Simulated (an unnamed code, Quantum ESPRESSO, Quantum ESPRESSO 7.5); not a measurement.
**Ballistic transmission: Ag chain with one bond drawn out by 0.6 Å**

Wanted: the transmission near the Fermi level and the conductance of this junction: Ag chain with one bond drawn out by 0.6 Å.

Calculated with Quantum ESPRESSO 7.5; plane-wave DFT, PBE, GBRV ultrasoft pseudopotentials (cross-check by the unnamed code with PAW datasets).

**1. Starting point**

The cell holds 12 atoms: 12 Ag. Its edges and angles: a = 7.500 Å, b = 7.500 Å, c = 32.520 Å, α = 90.0°, β = 90.0°, γ = 90.0°. Regions: left lead, 6 atoms (6 Ag); right lead, 6 atoms (6 Ag). Vacuum lies along a and b. The structure is stacked along c, and the current runs across the ab planes.

Structure file:

```cif
data_structure
_symmetry_space_group_name_H-M 'P 1'
_symmetry_Int_Tables_number 1
_cell_length_a 7.5000
_cell_length_b 7.5000
_cell_length_c 32.5200
_cell_angle_alpha 90.000
_cell_angle_beta 90.000
_cell_angle_gamma 90.000
_cell_volume 1829.25
loop_
_atom_site_label
_atom_site_type_symbol
_atom_site_fract_x
_atom_site_fract_y
_atom_site_fract_z
_atom_site_occupancy
Ag1 Ag 0.50000 0.50000 0.00000 1
Ag2 Ag 0.50000 0.50000 0.08180 1
Ag3 Ag 0.50000 0.50000 0.16359 1
Ag4 Ag 0.50000 0.50000 0.24539 1
Ag5 Ag 0.50000 0.50000 0.32718 1
Ag6 Ag 0.50000 0.50000 0.40898 1
Ag7 Ag 0.50000 0.50000 0.50923 1
Ag8 Ag 0.50000 0.50000 0.59102 1
Ag9 Ag 0.50000 0.50000 0.67282 1
Ag10 Ag 0.50000 0.50000 0.75461 1
Ag11 Ag 0.50000 0.50000 0.83641 1
Ag12 Ag 0.50000 0.50000 0.91820 1
```

**2. Self-consistent run**

One periodic cell holds a stretch of lead, the junction and more lead; the atoms stay as built.

The input, scf.in:

```
&control
  prefix = 'scf'
  outdir = './out'
  pseudo_dir = './pseudo'
  calculation = 'scf'
  tprnfor = .true.
/
&system
  ibrav = 0
  nat = 12
  ntyp = 1
  ecutwfc = 34
  ecutrho = 170
  occupations = 'smearing'
  smearing = 'mv'
  degauss = 0.01
/
&electrons
  conv_thr = 1e-07
  mixing_beta = 0.25
  electron_maxstep = 120
  mixing_mode = 'local-TF'
/
ATOMIC_SPECIES
  Ag  107.8682  ag_pbe_v1.4.uspp.F.UPF
CELL_PARAMETERS angstrom
  7.50000000000000 0.00000000000000 0.00000000000000
  0.00000000000000 7.50000000000000 0.00000000000000
  0.00000000000000 0.00000000000000 32.52000000000000
ATOMIC_POSITIONS crystal
  Ag  0.500000000000 0.500000000000 0.000000000000
  Ag  0.500000000000 0.500000000000 0.081795817958
  Ag  0.500000000000 0.500000000000 0.163591635916
  Ag  0.500000000000 0.500000000000 0.245387453875
  Ag  0.500000000000 0.500000000000 0.327183271833
  Ag  0.500000000000 0.500000000000 0.408979089791
  Ag  0.500000000000 0.500000000000 0.509225092251
  Ag  0.500000000000 0.500000000000 0.591020910209
  Ag  0.500000000000 0.500000000000 0.672816728167
  Ag  0.500000000000 0.500000000000 0.754612546125
  Ag  0.500000000000 0.500000000000 0.836408364084
  Ag  0.500000000000 0.500000000000 0.918204182042
K_POINTS automatic
  1 1 3 0 0 0
```

Run with:

```sh
> OMP_NUM_THREADS=1 mpirun -n 4 pw.x -nk 1 -in scf.in > scf.out
```

The program printed:

```text
Program PWSCF v.7.5 starts
[citation notice left out]

     Parallel version (MPI & OpenMP), running on       4 processor cores
     Number of MPI processes:                 4
     Threads/MPI process:                     1

     MPI processes distributed on     1 nodes
[...]
Current dimensions of program PWSCF are:
     Max number of different atomic species (ntypx) = 10
     Max number of k-points (npk) =  40000
     Max angular momentum in pseudopotentials (lmaxx) =  4
     Message from routine setup:
     using ibrav=0 with symmetry is DISCOURAGED, use correct ibrav instead

     R & G space division:  proc/nbgrp/npool/nimage =       4
     Subspace diagonalization in iterative solution of the eigenvalue problem:
     a serial algorithm will be used

     Parallelization info
     --------------------
     sticks:   dense  smooth     PW     G-vecs:    dense   smooth      PW
     Min         677     544    138               115523    82654   10532
     Max         678     545    139               115548    82667   10543
     Sum        2709    2177    553               462123   330637   42147

     Using Slab Decomposition

     bravais-lattice index     =            0
     lattice parameter (alat)  =      14.1729  a.u.
     unit-cell volume          =   12344.3909 (a.u.)^3
     number of atoms/cell      =           12
     number of atomic types    =            1
     number of electrons       =       228.00
     number of Kohn-Sham states=          137
     kinetic-energy cutoff     =      34.0000  Ry
     charge density cutoff     =     170.0000  Ry
     scf convergence threshold =      1.0E-07
     mixing beta               =       0.2500
     number of iterations used =            8  local-TF  mixing
     Exchange-correlation=  SLA  PW   PBX  PBC
                           (   1   4   3   4   0   0   0)

     celldm(1)=  14.172946  celldm(2)=   0.000000  celldm(3)=   0.000000
     celldm(4)=   0.000000  celldm(5)=   0.000000  celldm(6)=   0.000000

     crystal axes: (cart. coord. in units of alat)
               a(1) = (   1.000000   0.000000   0.000000 )
               a(2) = (   0.000000   1.000000   0.000000 )
               a(3) = (   0.000000   0.000000   4.336000 )

     reciprocal axes: (cart. coord. in units 2 pi/alat)
               b(1) = (  1.000000  0.000000  0.000000 )
               b(2) = (  0.000000  1.000000  0.000000 )
               b(3) = (  0.000000  0.000000  0.230627 )

     PseudoPot. # 1 for Ag read from file:
     ./pseudo/ag_pbe_v1.4.uspp.F.UPF
     Pseudo is Ultrasoft + core correction, Zval = 19.0
     Generated by new atomic code, or converted to UPF format
     Using radial grid of  887 points,  6 beta functions with:
                l(1) =   0
                l(2) =   0
                l(3) =   1
                l(4) =   1
                l(5) =   2
                l(6) =   2
     Q(r) pseudized with  6 coefficients,  rinner =    1.300   1.300   1.300
                                                       1.300   1.300

     atomic species   valence    mass     pseudopotential
     Ag               19.00   107.86820     Ag( 1.00)

      8 Sym. Ops. (no inversion) found

   Cartesian axes

     site n.     atom                  positions (alat units)
         1        Ag     tau(   1) = (   0.5000000   0.5000000   0.0000000  )
         2        Ag     tau(   2) = (   0.5000000   0.5000000   0.3546667  )
         3        Ag     tau(   3) = (   0.5000000   0.5000000   0.7093333  )
         4        Ag     tau(   4) = (   0.5000000   0.5000000   1.0640000  )
         5        Ag     tau(   5) = (   0.5000000   0.5000000   1.4186667  )
         6        Ag     tau(   6) = (   0.5000000   0.5000000   1.7733333  )
         7        Ag     tau(   7) = (   0.5000000   0.5000000   2.2080000  )
         8        Ag     tau(   8) = (   0.5000000   0.5000000   2.5626667  )
         9        Ag     tau(   9) = (   0.5000000   0.5000000   2.9173333  )
        10        Ag     tau(  10) = (   0.5000000   0.5000000   3.2720000  )
        11        Ag     tau(  11) = (   0.5000000   0.5000000   3.6266667  )
        12        Ag     tau(  12) = (   0.5000000   0.5000000   3.9813333  )

     number of k points=     2  Marzari-Vanderbilt smearing, width (Ry)=  0.0100
                       cart. coord. in units 2pi/alat
        k(    1) = (   0.0000000   0.0000000   0.0000000), wk =   0.6666667
        k(    2) = (   0.0000000   0.0000000   0.0768758), wk =   1.3333333

     Dense  grid:   462123 G-vectors     FFT dimensions: (  60,  60, 256)

     Smooth grid:   330637 G-vectors     FFT dimensions: (  54,  54, 240)

     Estimated max dynamical RAM per process >     552.24 MB

     Estimated total dynamical RAM >       2.16 GB

     Initial potential from superposition of free atoms

     starting charge     221.9994, renormalised to     228.0000

     negative rho (up, down):  2.046E-02 0.000E+00
     Starting wfcs are  156 randomized atomic wfcs

     total cpu time spent up to now is        3.3 secs

     per-process dynamical memory:   147.9 Mb

     Self-consistent Calculation

     iteration #  1     ecut=    34.00 Ry     beta= 0.25
     Davidson diagonalization with overlap
     ethr =  1.00E-02,  avg # of iterations =  3.0

     negative rho (up, down):  3.352E-01 0.000E+00

     total cpu time spent up to now is       12.5 secs

     total energy              =   -3547.45704427 Ry
     estimated scf accuracy    <      23.35842747 Ry

     iteration #  2     ecut=    34.00 Ry     beta= 0.25
[...]
negative rho (up, down):  8.403E-01 0.000E+00

[...]
total energy              =   -3545.19705512 Ry
     estimated scf accuracy    <       8.91176524 Ry

     iteration #  3     ecut=    34.00 Ry     beta= 0.25
[...]
negative rho (up, down):  8.377E-01 0.000E+00

[...]
total energy              =   -3546.33228593 Ry
     estimated scf accuracy    <       0.42851808 Ry

     iteration #  4     ecut=    34.00 Ry     beta= 0.25
[...]
negative rho (up, down):  5.415E-01 0.000E+00

[...]
total energy              =   -3546.24625859 Ry
     estimated scf accuracy    <       0.17630555 Ry

     iteration #  5     ecut=    34.00 Ry     beta= 0.25
[...]
negative rho (up, down):  3.800E-01 0.000E+00

[...]
total energy              =   -3546.25083016 Ry
     estimated scf accuracy    <       0.04139863 Ry

     iteration #  6     ecut=    34.00 Ry     beta= 0.25
[...]
negative rho (up, down):  8.382E-02 0.000E+00

[...]
total energy              =   -3546.23966357 Ry
     estimated scf accuracy    <       0.01456052 Ry

     iteration #  7     ecut=    34.00 Ry     beta= 0.25
[...]
negative rho (up, down):  5.472E-02 0.000E+00

[...]
total energy              =   -3546.23724025 Ry
     estimated scf accuracy    <       0.01907433 Ry

     iteration #  8     ecut=    34.00 Ry     beta= 0.25
[...]
negative rho (up, down):  5.075E-03 0.000E+00

[...]
total energy              =   -3546.23865549 Ry
     estimated scf accuracy    <       0.00054064 Ry

     iteration #  9     ecut=    34.00 Ry     beta= 0.25
[...]
c_bands:  1 eigenvalues not converged
[...]
negative rho (up, down):  4.192E-03 0.000E+00

[...]
total energy              =   -3546.23903713 Ry
     estimated scf accuracy    <       0.00079146 Ry

     iteration # 10     ecut=    34.00 Ry     beta= 0.25
[...]
negative rho (up, down):  5.163E-03 0.000E+00

[...]
total energy              =   -3546.23918604 Ry
     estimated scf accuracy    <       0.00004076 Ry

     iteration # 11     ecut=    34.00 Ry     beta= 0.25
[...]
negative rho (up, down):  4.280E-03 0.000E+00

[...]
total energy              =   -3546.23918125 Ry
     estimated scf accuracy    <       0.00004281 Ry

     iteration # 12     ecut=    34.00 Ry     beta= 0.25
[...]
negative rho (up, down):  3.900E-03 0.000E+00

[...]
total energy              =   -3546.23918580 Ry
     estimated scf accuracy    <       0.00000577 Ry

     iteration # 13     ecut=    34.00 Ry     beta= 0.25
[...]
negative rho (up, down):  4.641E-03 0.000E+00

[...]
total energy              =   -3546.23918585 Ry
     estimated scf accuracy    <       0.00000616 Ry

     iteration # 14     ecut=    34.00 Ry     beta= 0.25
[...]
negative rho (up, down):  4.966E-03 0.000E+00

[...]
total energy              =   -3546.23918792 Ry
     estimated scf accuracy    <       0.00000074 Ry

     iteration # 15     ecut=    34.00 Ry     beta= 0.25
[...]
negative rho (up, down):  4.847E-03 0.000E+00

[...]
total energy              =   -3546.23918818 Ry
     estimated scf accuracy    <       0.00000200 Ry

     iteration # 16     ecut=    34.00 Ry     beta= 0.25
[...]
negative rho (up, down):  4.805E-03 0.000E+00

[...]
End of self-consistent calculation

          k = 0.0000 0.0000 0.0000 ( 41379 PWs)   bands (ev):

   -93.0571 -93.0570 -93.0542 -93.0511 -93.0461 -93.0412 -93.0396 -93.0391
   -93.0383 -93.0369 -93.0082 -93.0082 -56.7423 -56.7295 -56.7097 -56.6832
   -56.6576 -56.6336 -56.6161 -56.5851 -56.5596 -56.5368 -56.5223 -56.5189
   -56.5189 -56.5187 -56.5187 -56.5185 -56.5169 -56.5169 -56.5161 -56.5161
   -56.5160 -56.5160 -56.5127 -56.5127 -56.5077 -56.5077 -56.5026 -56.5026
   -56.4995 -56.4995 -56.4979 -56.4979 -56.4707 -56.4707 -56.4707 -56.4707
    -7.2343  -7.0836  -6.9144  -6.5524  -6.3435  -6.2439  -6.2439  -6.1757
    -6.1757  -6.0927  -6.0927  -5.9306  -5.9306  -5.8302  -5.8243  -5.8243
    -5.6369  -5.5823  -5.5823  -5.4638  -5.4638  -5.4583  -5.4554  -5.4418
    -5.4390  -5.4262  -5.4234  -5.3892  -5.3868  -5.3772  -5.3748  -5.3302
    -5.3282  -5.2997  -5.2978  -5.2477  -5.2460  -5.2133  -5.2118  -5.1812
    -5.1812  -5.1782  -5.1769  -5.1612  -5.1599  -5.1491  -5.1479  -5.1365
    -5.0509  -5.0509  -4.9630  -4.8185  -4.8185  -4.7267  -4.7267  -4.6440
    -4.6248  -4.6248  -4.5387  -4.4248  -3.7411  -3.6507  -3.5979  -3.3180
    -3.2542  -2.6962  -2.6251  -1.6868  -1.5736  -0.2033  -0.1280   0.6983
     0.6983   0.8858   0.8858   0.9387   0.9387   1.1473   1.4590   1.4590
     1.5234   1.5234   1.8350   1.9677   1.9795   2.3151   2.3153   2.3814
     2.3817

          k = 0.0000 0.0000 0.0769 ( 41386 PWs)   bands (ev):

   -93.0571 -93.0570 -93.0542 -93.0511 -93.0461 -93.0412 -93.0396 -93.0392
   -93.0383 -93.0369 -93.0082 -93.0082 -56.7423 -56.7296 -56.7094 -56.6839
   -56.6558 -56.6365 -56.6136 -56.5866 -56.5585 -56.5377 -56.5211 -56.5193
   -56.5189 -56.5189 -56.5187 -56.5187 -56.5168 -56.5168 -56.5163 -56.5163
   -56.5158 -56.5158 -56.5127 -56.5127 -56.5077 -56.5077 -56.5026 -56.5026
   -56.4995 -56.4995 -56.4979 -56.4979 -56.4707 -56.4707 -56.4707 -56.4707
    -7.2292  -7.1049  -6.8706  -6.6300  -6.2421  -6.2421  -6.2415  -6.1832
    -6.1832  -6.0763  -6.0763  -5.9613  -5.9613  -5.9542  -5.7816  -5.7816
    -5.6364  -5.6364  -5.5143  -5.4577  -5.4548  -5.4444  -5.4415  -5.4204
    -5.4177  -5.4072  -5.4072  -5.4003  -5.3977  -5.3647  -5.3624  -5.3392
    -5.3371  -5.2936  -5.2918  -5.2518  -5.2501  -5.2381  -5.2349  -5.2349
    -5.2098  -5.2083  -5.1812  -5.1798  -5.1590  -5.1578  -5.1498  -5.1486
    -5.0018  -5.0018  -4.8824  -4.8561  -4.8561  -4.7030  -4.7030  -4.6946
    -4.6313  -4.6313  -4.5106  -4.4318  -3.7341  -3.6819  -3.5422  -3.4214
    -3.1181  -2.9037  -2.3733  -2.0203  -1.1881  -0.6897   0.3801   0.7184
     0.7184   0.8000   0.8000   0.8872   1.0662   1.0662   1.2653   1.2653
     1.7485   1.7485   1.8487   1.8996   2.0432   2.0432   2.0791   2.2152
     2.5785

     the Fermi energy is    -2.6552 ev

!    total energy              =   -3546.23918881 Ry
     estimated scf accuracy    <       0.00000003 Ry
     smearing contrib. (-TS)   =      -0.00025284 Ry
     internal energy E=F+TS    =   -3546.23893597 Ry

     The total energy is F=E-TS. E is the sum of the following terms:
     one-electron contribution =   -4962.47483936 Ry
     hartree contribution      =    2443.41093241 Ry
     xc contribution           =    -346.67983808 Ry
     ewald contribution        =    -680.49519094 Ry

     convergence has been achieved in  16 iterations

     negative rho (up, down):  4.805E-03 0.000E+00

     Forces acting on atoms (cartesian axes, Ry/au):

     atom    1 type  1   force =     0.00000000    0.00000000    0.00157832
     atom    2 type  1   force =     0.00000000    0.00000000   -0.00159213
     atom    3 type  1   force =     0.00000000    0.00000000    0.00206900
     atom    4 type  1   force =     0.00000000    0.00000000   -0.00249886
     atom    5 type  1   force =     0.00000000    0.00000000    0.00554995
     atom    6 type  1   force =     0.00000000    0.00000000    0.01794715
     atom    7 type  1   force =     0.00000000    0.00000000   -0.01790411
     atom    8 type  1   force =     0.00000000    0.00000000   -0.00549777
     atom    9 type  1   force =     0.00000000    0.00000000    0.00251395
     atom   10 type  1   force =     0.00000000    0.00000000   -0.00208166
     atom   11 type  1   force =     0.00000000    0.00000000    0.00153462
     atom   12 type  1   force =     0.00000000    0.00000000   -0.00161847

     Total force =     0.027108     Total SCF correction =     0.000230

[...]
=------------------------------------------------------------------------------=
   JOB DONE.
=------------------------------------------------------------------------------=
```

Run time: 2.5 min. Hardware: 4 MPI ranks of Arm Neoverse V2, shared host; peak memory 2.2 GiB; 10 min of CPU time.

This step gave:

| Quantity | Value |
| --- | --- |
| free energy | -48249.0421 eV |
| Fermi energy | -2.655 eV |

The program's own clock; routines nest. Time by routine:

| routine | wall time (s) | calls |
| --- | --- | --- |
| PWSCF | 151.1 | 1 |
| electrons | 146.1 | 1 |
| c_bands | 111.9 | 16 |
| cegterg | 110.6 | 32 |
| h_psi | 61.34 | 171 |
| fftw | 49.59 | 27082 |
| vloc_psi | 44.42 | 171 |
| sum_band | 18.7 | 16 |
| calbec | 12.14 | 211 |
| mix_rho | 8.3 | 16 |
| h_psi:calbec | 8.23 | 171 |
| add_vuspsi | 8.14 | 171 |
| s_psi | 8.11 | 171 |
| newd | 6.25 | 17 |

The run needed 16 iterations to bring the estimated error under 1e-07 Ry; the largest force on any atom, held or free, is 0.46 eV/Å.

(Part 1 of 4 ends here.)

[Logs are printed without paths, hosts, clocks, repeated set-up lines and the standing remarks that a program may print on its own settings, such as how far it seeks lower states.]

[Hosts, paths, dates, database ids (printed as entryN), source tags and the programs' standing remarks are cut or masked in the printed files.]

[Maps of the electrostatic potential energy from the unnamed code leave out the sawtooth potential of an applied field or a dipole correction, so their vacuum need not be flat; planar profiles and work functions include it.]
